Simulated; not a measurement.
# Photoemission of Si(111) with F, part 2 of 2

Aim: core-level components, unfolded bands and work function of Si(111) with F.

DFT, PBE, plane-wave PAW, default files, scalar-relativistic.

So far, gap on the k-mesh (eV): step 2 (relaxation) 0.992.

**3. Layer-resolved bands, DOS and potential (continued)**

Shapes are the site's partial DOS without matrix elements, which overweights lines from ligand s bands. Emission peaks, by row:

```tsv
line	energy (eV)	height (%)
F K	-6.958	25.62
F K	-5.258	100
F K, E along x	-5.208	133.9
F K, E along y	-5.208	133.9
F K, E along z	-7.108	61.74
F K, E along z	-5.658	38.35
Si K-beta	-9.158	16.91
Si K-beta	-2.008	100
Si K-beta, E along x	-9.108	18.71
Si K-beta, E along x	-5.208	37.84
Si K-beta, E along x	-2.108	101.5
Si K-beta, E along y	-9.108	18.71
Si K-beta, E along y	-5.208	37.84
Si K-beta, E along y	-2.108	101.5
Si K-beta, E along z	-24.41	5.668
Si K-beta, E along z	-9.308	13.42
Si K-beta, E along z	-6.158	33.5
Si K-beta, E along z	-1.908	98.93
Si L2,3	-9.408	100
Si L2,3	-6.758	60.99
```

Recipe: projected DOS times atomic cross section and asymmetry factor (linear light, 0° from the polarisation), occupied states only, Fermi edge at 300 K, a Lorentzian width of 0.05 eV growing by 0.03 eV per eV of binding energy, and a resolution of 0.45 eV. Each atom is damped by exp[−depth/(λ cos θ)], θ = 30° from the normal, λ from the universal curve. Curves are cut 10 eV under the photon energy, above any shell that the free atom's threshold puts out of reach, or at the lower edge of the window: 11.2 eV at 21.2 eV, 26.3 eV at 40.8 eV, 26.3 eV at 150 eV, 26.3 eV at 1486.7 eV and 26.3 eV at 5950 eV. Matrix elements of the solid and inelastic losses aren't modelled, nor non-dipole terms, which matter above 3 keV.

Share of each shell in the spectrum's area (%), by photon energy:

```tsv
shell	21.2 eV	40.8 eV	150 eV	1486.7 eV	5950 eV
F 2s	0.0	5.7	22.7	39.7	34.1
F 2p	72.7	83.2	53.2	5.8	1.0
Si 3s	6.7	5.5	9.1	43.5	61.8
Si 3p	10.7	5.3	15.0	11.0	3.1
H 1s	9.9	0.4	0.1	0.0	0.0
```

Cross sections used, in Mb an electron:

```tsv
shell	21.2 eV	40.8 eV	150 eV	1486.7 eV	5950 eV
F 2s	-	0.25	0.17	0.0014	3.0e-5
F 2p	2.0	1.6	0.16	1.3e-4	6.9e-7
Si 3s	0.13	0.19	0.041	5.3e-4	1.6e-5
Si 3p	0.15	0.14	0.034	8.8e-5	7.5e-7
H 1s	1.9	0.29	0.0055	3.0e-6	2.7e-8
```

Regions along c: top from 13.9 to 21.2 Å, middle from 10.3 to 13.9 Å, bottom from 3.0 to 10.3 Å.

States with weight above 0.08 nearest the zero at K of the zone, within the window kept, -7.4 to 4.3 eV (levels that the program groups as degenerate share a row):

```tsv
E (eV)	weight, total	weight, top	weight, middle	weight, bottom
-4.32	1.00	0.07	0.53	0.40
-4.01	1.00	0.06	0.06	0.89
-3.46	1.00	0.77	0.15	0.08
-3.39	1.00	0.03	0.38	0.58
-2.32	1.00	0.19	0.43	0.38
-2.08	1.00	0.40	0.53	0.07
2.00	1.00	0.29	0.55	0.16
2.62	1.00	0.17	0.32	0.51
2.77	1.00	0.21	0.42	0.37
4.11	1.00	0.36	0.24	0.40
```

States with weight above 0.08 nearest the zero at Γ of the zone, within the window kept, -7.4 to 4.3 eV (levels that the program groups as degenerate share a row):

```tsv
E (eV)	weight, total	weight, top	weight, middle	weight, bottom
-1.76	1.00	0.24	0.38	0.38
-0.96	2.00	0.20	1.26	0.53
-0.46	2.00	0.62	0.24	1.13
0.00	2.00	1.08	0.61	0.31
1.59	1.00	0.57	0.31	0.12
1.91	1.00	0.23	0.35	0.43
2.29	1.00	0.07	0.47	0.47
3.05	2.00	0.24	1.04	0.72
3.49	2.00	0.07	0.91	1.02
3.53	1.00	0.25	0.21	0.52
```

States with weight above 0.08 nearest the zero at M of the zone, within the window kept, -7.4 to 4.3 eV (levels that the program groups as degenerate share a row):

```tsv
E (eV)	weight, total	weight, top	weight, middle	weight, bottom
-2.94	1.00	0.20	0.51	0.29
-2.54	1.00	0.10	0.61	0.29
-2.03	1.00	0.27	0.50	0.23
-1.87	1.00	0.32	0.12	0.56
-1.24	1.00	0.55	0.31	0.14
0.99	1.00	0.20	0.58	0.22
1.58	1.00	0.23	0.39	0.38
1.68	1.00	0.42	0.08	0.49
2.11	1.00	0.38	0.39	0.24
3.03	1.00	0.33	0.37	0.29
```

The largest force component on a free atom is 0.000 eV/Å, so the atoms are at rest for these settings too.

**4. Core holes**

XPS shifts tell sites apart. Each chosen atom gets a core hole in a self-consistent pass of its own.

input.yaml reads:

```yaml
crystal:
  lattice:
    - [7.6791796437, 0.0, 0.0]
    - [3.8395898218, 6.6503646517, 0.0]
    - [0.0, 0.0, 24.1437769138]
  atoms:
    - { symbol: F, position: [0.0, 0.0, 0.7105924759] }
    - { symbol: F, position: [0.5, 0.0, 0.7105924759] }
    - { symbol: F, position: [0.0, 0.5, 0.7105924759] }
    - { symbol: F_h, position: [0.5, 0.5, 0.7105924759] }
    - { symbol: Si_h, position: [0.0, 0.0, 0.6434818545] }
    - { symbol: Si, position: [0.5, 0.0, 0.6434818545] }
    - { symbol: Si, position: [0.0, 0.5, 0.6434818545] }
    - { symbol: Si_h, position: [0.5, 0.5, 0.6434818545] }
    - { symbol: Si_h, position: [0.8333333333, 0.3333333333, 0.6117048646] }
    - { symbol: Si, position: [0.3333333333, 0.3333333333, 0.6117048646] }
    - { symbol: Si, position: [0.8333333333, 0.8333333333, 0.6117048646] }
    - { symbol: Si, position: [0.3333333333, 0.8333333333, 0.6117048646] }
    - { symbol: Si, position: [0.8333333333, 0.3333333333, 0.5136774843] }
    - { symbol: Si, position: [0.3333333333, 0.3333333333, 0.5136774843] }
    - { symbol: Si, position: [0.8333333333, 0.8333333333, 0.5136774843] }
    - { symbol: Si, position: [0.3333333333, 0.8333333333, 0.5136774843] }
    - { symbol: Si_h, position: [0.1666666667, 0.1666666667, 0.4806194705] }
    - { symbol: Si, position: [0.6666666667, 0.1666666667, 0.4806194705] }
    - { symbol: Si, position: [0.1666666667, 0.6666666667, 0.4806194705] }
    - { symbol: Si, position: [0.6666666667, 0.6666666667, 0.4806194705] }
    - { symbol: Si, position: [0.1666666667, 0.1666666667, 0.382862757] }
    - { symbol: Si, position: [0.6666666667, 0.1666666667, 0.382862757] }
    - { symbol: Si, position: [0.1666666667, 0.6666666667, 0.382862757] }
    - { symbol: Si, position: [0.6666666667, 0.6666666667, 0.382862757] }
    - { symbol: Si, position: [0.0, 0.0, 0.350400852] }
    - { symbol: Si, position: [0.5, 0.0, 0.350400852] }
    - { symbol: Si, position: [0.0, 0.5, 0.350400852] }
    - { symbol: Si, position: [0.5, 0.5, 0.350400852] }
    - { symbol: H, position: [0.0, 0.0, 0.289929783] }
    - { symbol: H, position: [0.5, 0.0, 0.289929783] }
    - { symbol: H, position: [0.0, 0.5, 0.289929783] }
    - { symbol: H, position: [0.5, 0.5, 0.289929783] }
kpoints:
  mp_grid: { grid: [3, 3, 1] }
scf:
  occupations: { method: fermi_dirac, width: 0.02 }
  n_extra_bands: 23
hamiltonian:
  xc: pbe
  pseudopotentials: { kind: paw }
output:
  forces: true
  write_potential: true
  volumetric_format: []
  core_levels:
    shells: { F_h: "1s", Si_h: "2p" }
    counted_from: conduction_bottom
    add_spin: false
efield:
  axis: 3
  dipole_correction: true
```

Launch:

```
> dft run input.yaml --threads 4 --pin off --max-ram 8192MiB --backend cpu --events-out ev --progress --plain --runs-dir out
```

Elapsed: 1.8 min, on 4 threads of Intel Xeon at 2.80GHz (Skylake/Cascade Lake), shared host; peak memory 2.5 GiB; 6.8 min of CPU time.

This step gave:

```yaml
symmetry_operations: 1
```

Levels are total-energy differences with one electron taken from the core. The electron stays in the lowest empty state, so these are excitation energies, not binding energies. The hole's nearest image is 7.7 Å away, and the holes carry no spin, so absolute levels are rough.

```tsv
atom	region	shell	level (eV)	shift (eV)	potential at nucleus, shift (V)	j lines (eV)	doubts
F4	adsorbate	1s	684.86	-	+0.00	-	-
Si5	layer 1	2p	100.73	+0.83	+0.69	101.14 / 100.53	-
Si8	layer 1	2p	100.73	+0.83	+0.69	101.14 / 100.53	-
Si9	layer 2	2p	99.77	-0.13	-0.49	100.17 / 99.56	-
Si17	middle	2p	99.90	+0.00	+0.00	100.31 / 99.70	-
```

Levels of p, d and f shells are means over their two j lines, weighted by degeneracy; the splitting comes from the atom's own solve. Shifts count from the last listed atom of each element. With the electron kept in the cell, its attraction to the hole differs by site and enters these shifts. A higher potential at the nucleus binds core electrons more tightly, so that column is a rough initial-state shift.

The Si 2p lines of the listed atoms alone (other atoms of the cell aren't counted), as Gaussians 0.8 eV wide, no depth weighting. Table of intensity by Si 2p level; read off at these points:

```tsv
Si 2p level (eV)	intensity (%)
98.20	0.0127
98.40	0.118
98.60	0.780
98.80	3.69
99.00	12.5
99.20	30.5
99.40	54.1
99.60	72.2
99.80	78.8
100.00	82.3
100.20	91.6
100.40	99.7
100.44	100.0
100.60	94.5
100.80	77.2
101.00	58.6
101.20	42.6
101.40	27.2
101.60	13.6
101.80	5.03
102.00	1.34
102.20	0.251
102.40	0.0337
102.60	0.00316
```

**5. Another try**

In this try the input is made faulty on purpose, to show what that does.

This step: DFT, lda+u, plane-wave PAW, default files, scalar-relativistic; changed: hamiltonian.xc = "lda+u", scf.max_iter = 50.

Edit input.yaml of step 4 so:

```diff
@@ -9,8 +9,8 @@
     - { symbol: F, position: [0.0, 0.5, 0.7105924759] }
-    - { symbol: F_h, position: [0.5, 0.5, 0.7105924759] }
-    - { symbol: Si_h, position: [0.0, 0.0, 0.6434818545] }
+    - { symbol: F, position: [0.5, 0.5, 0.7105924759] }
+    - { symbol: Si, position: [0.0, 0.0, 0.6434818545] }
     - { symbol: Si, position: [0.5, 0.0, 0.6434818545] }
     - { symbol: Si, position: [0.0, 0.5, 0.6434818545] }
-    - { symbol: Si_h, position: [0.5, 0.5, 0.6434818545] }
-    - { symbol: Si_h, position: [0.8333333333, 0.3333333333, 0.6117048646] }
+    - { symbol: Si, position: [0.5, 0.5, 0.6434818545] }
+    - { symbol: Si, position: [0.8333333333, 0.3333333333, 0.6117048646] }
     - { symbol: Si, position: [0.3333333333, 0.3333333333, 0.6117048646] }
@@ -22,3 +22,3 @@
     - { symbol: Si, position: [0.3333333333, 0.8333333333, 0.5136774843] }
-    - { symbol: Si_h, position: [0.1666666667, 0.1666666667, 0.4806194705] }
+    - { symbol: Si, position: [0.1666666667, 0.1666666667, 0.4806194705] }
     - { symbol: Si, position: [0.6666666667, 0.1666666667, 0.4806194705] }
@@ -42,5 +42,6 @@
   occupations: { method: fermi_dirac, width: 0.02 }
-  n_extra_bands: 23
+  n_extra_bands: 35
+  max_iter: 50
 hamiltonian:
-  xc: pbe
+  xc: lda+u
   pseudopotentials: { kind: paw }
@@ -50,6 +51,14 @@
   volumetric_format: []
-  core_levels:
-    shells: { F_h: "1s", Si_h: "2p" }
-    counted_from: conduction_bottom
-    add_spin: false
+  dos:
+    projected:
+      site_lists:
+        adsorbate: [0, 1, 2, 3]
+        layer_1: [4, 5, 6, 7]
+        layer_2: [8, 9, 10, 11]
+        layer_3: [12, 13, 14, 15]
+        middle: [16, 17, 18, 19]
+        other_layers: [20, 21, 22, 23, 24, 25, 26, 27, 28, 29, 30, 31]
+    de: 0.05
+    e_range: [-30, 12]
+    method: { smearing: { sigma: 0.12, scheme: gaussian } }
 efield:
```

The job ended after 0.03 s (4 threads; peak memory 0.042 GiB).

The input was rejected at the start.

The program's message: “Error: YAML parse error: error: line 46 column 7: hamiltonian.xc: unknown variant `lda+u`, expected one of `lda`, `lda-pw`, `pw92`, `pbe`, `pbesol`, `rpbe`, `revpbe`, `blyp`, `pbe0`, `revpbe0`, `b3lyp …”

The change that led to it: hamiltonian.xc = "lda+u".

**6. Results**

- ionisation potential: 6.60 eV (upper face; lower face 4.54 eV)
- electron affinity (Kohn–Sham): 5.61 eV (slab's lowest empty level against the upper vacuum)
- Si core shifts among the listed atoms, from the last listed one: -0.13 to +0.83 eV

**Reading.** The valence top of Si(111) with F lies 6.60 eV (upper face; lower face 4.54 eV) below the vacuum and the lowest empty level 5.61 eV below the vacuum of the upper face. No level with weight over 0.3 between −3.0 and 3.0 eV at the labelled points has over 60 % of its weight in the top region and under 6 % in the middle, the test used here for a surface state; levels near these limits can still be surface states of a thicker slab. The upper face's value lies 2.06 eV above that of the hydrogen-covered lower face; the difference is the dipole step of the groups. Core shifts: Si -0.13 to +0.83 eV. Among the sites run, the most bound Si 2p level is that of Si8 (layer 1), tied with Si5, bonded to 3 Si and 1 F; the least bound, 0.96 eV shallower, that of Si9 (layer 2), bonded to 4 Si. That is the order that electronegative neighbours give as a rule, though screening of the hole enters too. These are excitation energies with the electron kept in the cell, so its attraction to the hole, which differs by site, enters the order. At 21.2 eV the valence spectrum has its highest listed peaks within 10.8 eV at 5.2 eV (F 2p) and 7.0 eV (F 2p). At 1486.7 eV the valence spectrum has its highest listed peaks within 13 eV at 5.3 eV (mixed, F 2p leading), 6.3 eV (Si 3s), 7.0 eV (Si 3s), 9.2 eV (Si 3s) and 9.6 eV (Si 3s), and the deeper F 2s line at 24.4 eV is higher still. The shell named is the one with most of the intensity, cross sections included, not always the one with most states there. In the main run, from 1486.7 eV towards hard X-rays the Si 3s share grows by 18 points, as its cross section falls more slowly with photon energy than those of the shells it gains on. The spectra rest on a 3×3×1 mesh, so closely spaced maxima can be ripples of the mesh. The slab's own atoms span 7.1 Å, so bulk bands appear as a few quantum-well levels, and states of the two faces can mix. The affinity uses the Kohn–Sham gap, which is too small, so the true affinity is lower and the true ionisation potential usually higher.

[Logs are printed without paths, hosts, clocks, repeated set-up lines and the standing remarks that a program may print on its own settings, such as how far it seeks lower states.]

[Hosts, paths, dates, database ids (printed as entryN), source tags and the programs' standing remarks are cut or masked in the printed files.]

[Maps of the electrostatic potential energy from the program leave out the sawtooth potential of an applied field or a dipole correction, so their vacuum need not be flat; work functions include it.]
